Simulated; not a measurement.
# Simulated STM of Cu(110)-(2x1)-Sn surface alloy, part 3 of 4

What would an STM show on Cu(110)-(2x1)-Sn surface alloy at several biases?

Plane-wave DFT, LDA, built-in PAW (the session's first sound run).

So far, work function, upper face (eV): step 2 (relaxing the slab) 4.67; step 3 (band densities for the images) 4.68.

**4. Another functional: hamiltonian.xc = "r2scan"**

This step: plane-wave DFT, r2SCAN, built-in PAW; Tersoff-Hamann images, but for the change named below.

The geometry is kept and the functional is r2SCAN; other changes against the main runs: but for the change named below files and cutoff 420 → 500.

Contents of input.yaml:

```yaml
crystal:
  lattice:
    - [3.61, 0.0, 0.0]
    - [0.0, 5.1053109602, 0.0]
    - [0.0, 0.0, 22.5173109602]
  atoms:
    - { symbol: Cu, position: [0.0, 0.0, 0.3774873481] }
    - { symbol: Cu, position: [0.0, 0.5, 0.3774873481] }
    - { symbol: Cu, position: [0.5, 0.25, 0.4341694156] }
    - { symbol: Cu, position: [0.5, 0.75, 0.4341694156] }
    - { symbol: Cu, position: [0.0, 0.0, 0.4852009365] }
    - { symbol: Cu, position: [0.0, 0.5, 0.4869432111] }
    - { symbol: Cu, position: [0.5, 0.2461447551, 0.5421829715] }
    - { symbol: Cu, position: [0.5, 0.7538552449, 0.5421829715] }
    - { symbol: Cu, position: [0.0, 0.0, 0.5921890277] }
    - { symbol: Sn, position: [0.0, 0.5, 0.611303008] }
kpoints:
  mp_grid: { grid: [16, 12, 1] }
hamiltonian:
  xc: r2scan
scf:
  occupations: { method: fermi_dirac, width: 0.05 }
  convergence: { dr2_threshold: 1.0e-09 }
  n_extra_bands: 22
efield:
  axis: 3
  dipole_correction: true
  ramp_position: 0.97
  ramp_width: 0.06
output:
  band_densities: [{ e_range: [-1.0, 0] }, { e_range: [0, 1.0] }]
  write_potential: true
  write_density: true
  volumetric_format: npy
```

The run is started by

```bash
$ dft run input.yaml --threads 4 --pin off --max-ram 6144MiB --backend cpu --events-out ev --progress --plain --runs-dir out
```

Numbers of over 12 decimals in the logs are rounded to 6 here.

The program printed:

```text
[...]
Crystal: 10 atoms, lattice volume = 414.998 Å³
Basis set: ecut = 500 eV, 10621 PW (Γ), exchange–correlation on 108×160×720 points (64 copies of the dense FFT grid, shifted against one another)
Bands: 115, of which v1, the nominal top of the filled ones, is band 93 counted from 1 (92 counted from 0)
Symmetry: 4 space group operations
[...]
k-points: 63 of 192
[...]
SCF iter   1: F=—  HF=-65716.526045 eV  |F-HF|=—  |Δ(HF+E_count)|=         —  Δρ=2.18e-2  dr2=1.17e0  dr2_τ=1.00e-2  ethr=1.77e-3  p=-0.020 e·Å  D=-8.68e-3 V/Å  ΔV_dip=0.20 eV  dr2_dipole=1.39e-2  V_vac-E_F(+/−)=4.65/4.46 eV  ⟨swp⟩=8.6  Hψ=34274  notcnv=0  defer=468
[...]
SCF iter  18: F=-65716.373880 eV  HF=-65716.373880 eV  |F-HF|=2.47e-10  |Δ(HF+E_count)|=  5.38e-10  Δρ=2.23e-7  dr2=1.86e-10  dr2_τ=5.88e-13  ethr=1.00e-12  p=-0.015 e·Å  D=-6.40e-3 V/Å  ΔV_dip=0.14 eV  dr2_dipole=4.35e-12  V_vac-E_F(+/−)=4.54/4.40 eV  ⟨swp⟩=4.7  Hψ=21725  notcnv=0
SCF 1 converged in 18 iterations: F = -65716.373880 eV  dr2 = 1.86e-10
[...]
SCF converged after 18 iterations
an eigenvalue changed by more than its tolerance at an iteration that met the thresholds in force, so the SCF went on 2 times, its first undamped step at iteration 15: the last check found none over its tolerance
Free energy (F): -65716.373880 eV
[...]
Internal energy: -65716.342467 eV  (E = F + TS)
E sigma→0 (E₀):  -65716.358174 eV
Entropy (-TS):   -0.031413 eV (-3.141 meV/atom)
Fermi energy:    1.923222 eV
Dipole field:    D = -0.006396 V/Å  (p = -0.014668 e·Å, saw-weighted, corrected)
Work function:   Φ+ = 4.5426 eV   Φ− = 4.3986 eV
[...]
--- Band table (eV; the first three rows and the last of 63) ---
  k-point 0: bands = [... 89 lower, 0.9731, 1.0845, 1.5770, 1.9848, 2.3115, 3.4543, 3.7460, 4.0742, ... 18 higher]
  k-point 1: bands = [... 89 lower, 0.5885, 1.3441, 1.6183, 1.7361, 2.7712, 3.4548, 3.8339, 4.1201, ... 18 higher]
  k-point 2: bands = [... 89 lower, 0.3419, 0.8507, 1.6561, 2.1189, 2.9777, 4.0417, 4.0839, 4.2612, ... 18 higher]
  k-point 62: bands = [... 89 lower, 0.5397, 0.9636, 1.4034, 1.5527, 1.8968, 2.3216, 3.3597, 3.5569, ... 18 higher]
--- Band densities, each state counted as filled ---
  window                                       electrons  max residual (eV)  cut levels
  e_range: [-1, 0]                              3.885417             2.6e-6           0
  e_range: [0, 1]                               3.333333             4.9e-4           0
```

Wall time 7.2 min (4 threads of Arm Neoverse V1, shared host); peak memory 4.7 GiB; 29 min of CPU time.

This step gave:

```
energy at zero smearing        : -65716.3582 eV
work function, upper face      : 4.543 eV
work function, lower face      : 4.399 eV
dipole along the normal        : -0.01467 e·Å
decay constant at -1 V         : 1.205 Å⁻¹
decay constant at +1 V         : 1.154 Å⁻¹
step between the vacuum levels : 0.1440 eV
```

Tip height over the top atom over a1 and a2. Constant current at the density 2.297e-04 e/Å^3, sample bias -1 V.

Ten even steps from '_' (2.50 Å) to '@' (3.31 Å):
```
----------::::::....________________....::::::--------
========------::::......________......::::------======
++++++========----::::............::::----========++++
******++++++++====----::::::::::::----====++++++++****
########******++++======--------======++++******######
%%%%%%########****++++============++++****########%%%%
%%%%%%%%%%%%######****++++++++++++****######%%%%%%%%%%
@@@@@@@@@@%%%%%%####******++++******####%%%%%%@@@@@@@@
@@@@@@@@@@@@%%%%######************######%%%%@@@@@@@@@@
@@@@@@@@@@@@%%%%%%####************####%%%%%%@@@@@@@@@@
@@@@@@@@@@@@%%%%######************######%%%%@@@@@@@@@@
@@@@@@@@@@%%%%%%####******++++******####%%%%%%@@@@@@@@
%%%%%%%%%%%%######****++++++++++++****######%%%%%%%%%%
%%%%%%########****++++============++++****########%%%%
########******++++======--------======++++******######
******++++++++====----::::::::::::----====++++++++****
++++++========----::::............::::----========++++
========------::::......________......::::------======
----------::::::....________________....::::::--------
----------::::......________________......::::--------
```
Columns: a1 from 0 to 0.963; rows upwards: a2 from 0 to 0.95.

Tip height over the top atom over a1 and a2. Constant current at the density 3.337e-04 e/Å^3, sample bias +1 V.

Ten even steps from '0' (2.43 Å) to '9' (3.31 Å):
```
333333221110000001112233333
444443332211100111223334444
555544433322211222333444555
666665554433322333445556666
777776665544444444556667777
888877766655555555666777888
998888877666555566677888889
999998887776666667778889999
999999888777666677788899999
999999888777666677788899999
999999888777666677788899999
999998887776666667778889999
998888877666555566677888889
888877766655555555666777888
777776665544444444556667777
666665554433322333445556666
555544433322211222333444555
444443332211100111223334444
333333221110000001112233333
333332221100000000112223333
```
Columns: a1 from 0 to 0.963; rows upwards: a2 from 0 to 0.95.

The work function comes to 4.54 eV, -0.14 eV from the first level.

**5. Another functional: hamiltonian.xc = "rpbe"**

This step: plane-wave DFT, RPBE, built-in PAW; Tersoff-Hamann images, but for the change named below.

The geometry is kept and the functional is RPBE; other changes against the main runs: but for the change named below files.

input.yaml: that of step 4 with these lines changed.

```diff
@@ -19,3 +19,3 @@
 hamiltonian:
-  xc: r2scan
+  xc: rpbe
 scf:
```

The program printed:

```text
[...]
Crystal: 10 atoms, lattice volume = 414.998 Å³
Basis set: ecut = 420 eV, 8079 PW (Γ)
Bands: 115, of which v1, the nominal top of the filled ones, is band 93 counted from 1 (92 counted from 0)
Symmetry: 4 space group operations
[...]
k-points: 63 of 192
[...]
SCF iter   1: F=—  HF=-65703.302929 eV  |F-HF|=—  |Δ(HF+E_count)|=         —  Δρ=5.52e-3  dr2=1.71e-1  ethr=1.77e-3  p=-0.020 e·Å  D=-8.68e-3 V/Å  ΔV_dip=0.20 eV  dr2_dipole=8.86e-3  V_vac-E_F(+/−)=4.23/4.04 eV  ⟨swp⟩=8.5  Hψ=33492  notcnv=0  defer=457
[...]
SCF iter  14: F=-65703.296643 eV  HF=-65703.296643 eV  |F-HF|=1.89e-10  |Δ(HF+E_count)|=   1.04e-8  Δρ=2.98e-7  dr2=2.74e-10  ethr=1.00e-12  p=-0.005 e·Å  D=-2.16e-3 V/Å  ΔV_dip=0.05 eV  dr2_dipole=2.29e-12  V_vac-E_F(+/−)=4.28/4.23 eV  ⟨swp⟩=15.4  Hψ=32185  notcnv=0
SCF 1 converged in 14 iterations: F = -65703.296643 eV  dr2 = 2.74e-10
[...]
SCF converged after 14 iterations
Free energy (F): -65703.296643 eV
[...]
Internal energy: -65703.263892 eV  (E = F + TS)
E sigma→0 (E₀):  -65703.280268 eV
Entropy (-TS):   -0.032750 eV (-3.275 meV/atom)
Fermi energy:    2.180678 eV
Dipole field:    D = -0.002157 V/Å  (p = -0.004946 e·Å, saw-weighted, corrected)
Work function:   Φ+ = 4.2782 eV   Φ− = 4.2296 eV
[...]
--- Band table (eV; the first three rows and the last of 63) ---
  k-point 0: bands = [... 89 lower, 1.2973, 1.3670, 1.8450, 2.2372, 2.5466, 3.6585, 3.9124, 4.1942, ... 18 higher]
  k-point 1: bands = [... 89 lower, 0.9160, 1.6376, 1.8827, 1.9992, 2.9790, 3.6522, 3.9975, 4.2388, ... 18 higher]
  k-point 2: bands = [... 89 lower, 0.6836, 1.1659, 1.9238, 2.3653, 3.1629, 4.2131, 4.2394, 4.3803, ... 18 higher]
  k-point 62: bands = [... 89 lower, 0.8543, 1.2639, 1.6848, 1.8302, 2.1419, 2.5690, 3.5240, 3.7437, ... 18 higher]
--- Band densities, each state counted as filled ---
  window                                       electrons  max residual (eV)  cut levels
  e_range: [-1, 0]                              4.114583             4.5e-6           0
  e_range: [0, 1]                               3.354167             5.0e-4           0
```

It took 2.7 min on 4 threads; peak memory 3.3 GiB.

This step gave:

```
energy at zero smearing        : -65703.2803 eV
work function, upper face      : 4.278 eV
work function, lower face      : 4.230 eV
dipole along the normal        : -0.004946 e·Å
decay constant at -1 V         : 1.133 Å⁻¹
decay constant at +1 V         : 1.080 Å⁻¹
step between the vacuum levels : 0.04856 eV
```

Tip height over the top atom over a1 and a2. Constant current at the density 2.830e-04 e/Å^3, sample bias -1 V.

Ten even steps from '0' (2.44 Å) to '9' (3.32 Å):
```
4433332211000000112233334
4444433221110011122334444
5555544332221122233445555
6666655544333333445556666
7777776655444444556677777
8888877766555555667778888
9999888776665566677888999
9999988877666666778889999
9999998877766667778899999
9999988877666666778889999
9999888776665566677888999
8888877766555555667778888
7777776655444444556677777
6666655544333333445556666
5555544332221122233445555
4444433221110011122334444
4433332211000000112233334
3333322110000000011223333
```
Columns: a1 from 0 to 0.96; rows upwards: a2 from 0 to 0.944.

Tip height over the top atom over a1 and a2. Constant current at the density 4.192e-04 e/Å^3, sample bias +1 V.

Ten even steps from '_' (2.34 Å) to '@' (3.34 Å):
```
======------::::....____________....::::------====
============----::::............::::----==========
**++++++++++====----::::::::::::----====++++++++++
####********++++++====--------====++++++********##
%%%%########******++++++====++++++******########%%
%%%%%%%%%%%%######****++++++++****######%%%%%%%%%%
@@@@@@@@@@%%%%%%####************####%%%%%%@@@@@@@@
@@@@@@@@@@@@%%%%%%######****######%%%%%%@@@@@@@@@@
@@@@@@@@@@@@%%%%%%################%%%%%%@@@@@@@@@@
@@@@@@@@@@@@%%%%%%######****######%%%%%%@@@@@@@@@@
@@@@@@@@@@%%%%%%####************####%%%%%%@@@@@@@@
%%%%%%%%%%%%######****++++++++****######%%%%%%%%%%
%%%%########******++++++====++++++******########%%
####********++++++====--------====++++++********##
**++++++++++====----::::::::::::----====++++++++++
============----::::............::::----==========
======------::::....____________....::::------====
----------::::::....____________....::::::--------
```
Columns: a1 from 0 to 0.96; rows upwards: a2 from 0 to 0.944.

The work function comes to 4.28 eV, -0.40 eV from the first level.

**6. A changed input**

This step: plane-wave DFT, LDA, built-in PAW; Tersoff-Hamann images.

A run with a changed input: it repeats the earlier run that gave the images with kpoints.mp_grid.grid from [16, 12, 1] to [4, 3, 1]; its output block differs too.

input.yaml: that of step 5 with these lines changed.

```diff
@@ -17,5 +17,5 @@
 kpoints:
-  mp_grid: { grid: [16, 12, 1] }
+  mp_grid: { grid: [4, 3, 1] }
 hamiltonian:
-  xc: rpbe
+  xc: lda
 scf:
```

The program printed:

```text
[...]
Crystal: 10 atoms, lattice volume = 414.998 Å³
Basis set: ecut = 420 eV, 8079 PW (Γ)
Bands: 115, of which v1, the nominal top of the filled ones, is band 93 counted from 1 (92 counted from 0)
Symmetry: 4 space group operations
[...]
k-points: 6 of 12
[...]
SCF iter   1: F=—  HF=-64877.195327 eV  |F-HF|=—  |Δ(HF+E_count)|=         —  Δρ=1.32e-2  dr2=4.85e-1  ethr=1.77e-3  p=-0.020 e·Å  D=-8.68e-3 V/Å  ΔV_dip=0.20 eV  dr2_dipole=5.52e-3  V_vac-E_F(+/−)=4.69/4.50 eV  ⟨swp⟩=9.3  Hψ=3391  notcnv=0  defer=37
[...]
SCF iter  15: F=-64877.096611 eV  HF=-64877.096611 eV  |F-HF|=6.26e-10  |Δ(HF+E_count)|=   1.90e-8  Δρ=2.36e-7  dr2=1.99e-10  ethr=1.00e-12  p=0.010 e·Å  D=4.55e-3 V/Å  ΔV_dip=-0.10 eV  dr2_dipole=3.71e-12  V_vac-E_F(+/−)=4.60/4.70 eV  ⟨swp⟩=19.0  Hψ=2961  notcnv=0
SCF 1 converged in 15 iterations: F = -64877.096611 eV  dr2 = 1.99e-10
[...]
SCF converged after 15 iterations
Free energy (F): -64877.096611 eV
[...]
Internal energy: -64877.061990 eV  (E = F + TS)
E sigma→0 (E₀):  -64877.079301 eV
Entropy (-TS):   -0.034621 eV (-3.462 meV/atom)
Fermi energy:    1.727024 eV
Dipole field:    D = 0.004545 V/Å  (p = 0.010424 e·Å, saw-weighted, corrected)
Work function:   Φ+ = 4.5956 eV   Φ− = 4.6979 eV
[...]
--- Band table (eV; the first three rows and the last of 6) ---
  k-point 0: bands = [... 89 lower, 0.9193, 0.9303, 1.3711, 1.7356, 2.0060, 3.1622, 3.4836, 3.7605, ... 18 higher]
  k-point 1: bands = [... 89 lower, 0.1377, 0.1491, 1.0496, 1.9075, 3.5517, 4.6204, 4.6372, 4.8636, ... 18 higher]
  k-point 2: bands = [... 89 lower, 0.7875, 1.0150, 1.2709, 1.5632, 2.3347, 2.5148, 2.7763, 4.0791, ... 18 higher]
  k-point 5: bands = [... 89 lower, 0.6373, 0.7120, 0.8640, 1.3780, 1.8468, 2.2350, 2.6216, 3.5376, ... 18 higher]
--- Band densities, each state counted as filled ---
  window                                       electrons  max residual (eV)  cut levels
  e_range: [-1, 0]                              4.000000             2.5e-6           0
  e_range: [0, 1]                               3.666667             2.3e-4           0
```

Wall time 15 s (4 threads); peak memory 1.2 GiB.

| quantity | this run | earlier run | difference |
| --- | --- | --- | --- |
| work function, upper face (eV) | 4.596 | 4.679 | -0.083 |
| work function, lower face (eV) | 4.698 | 4.754 | -0.056 |
| dipole along the normal (e·Å) | 0.01042 | 0.007616 | 0.0028 |
| decay constant at -1 V (Å⁻¹) | 1.183 | 1.203 | -0.021 |
| corrugation at -1 V, setpoint from 3 Å (Å) | 0.6488 | 0.7978 | -0.15 |
| decay constant at +1 V (Å⁻¹) | 1.138 | 1.150 | -0.011 |
| corrugation at +1 V, setpoint from 3 Å (Å) | 0.7762 | 0.8964 | -0.12 |

What moves beyond 0.01 in its unit (for the dipole 0.5 % and 5e-5 e·Å, for corrugations under 0.1 Å a tenth of their size): dipole along the normal (+0.00281 e·Å), corrugation at -1 V, setpoint from 3 Å (-0.149 Å), corrugation at +1 V, setpoint from 3 Å (-0.12 Å), work function, upper face (-0.0834 eV) and work function, lower face (-0.0558 eV), among others.

The change shows in the results, which are not taken further.

[end of part 3 of 4]

[Logs are printed without paths, hosts, clocks, repeated set-up lines and the standing remarks that a program may print on its own settings, such as how far it seeks lower states.]

[Hosts, paths, dates, database ids (printed as entryN), source tags and the programs' standing remarks are cut or masked in the printed files.]
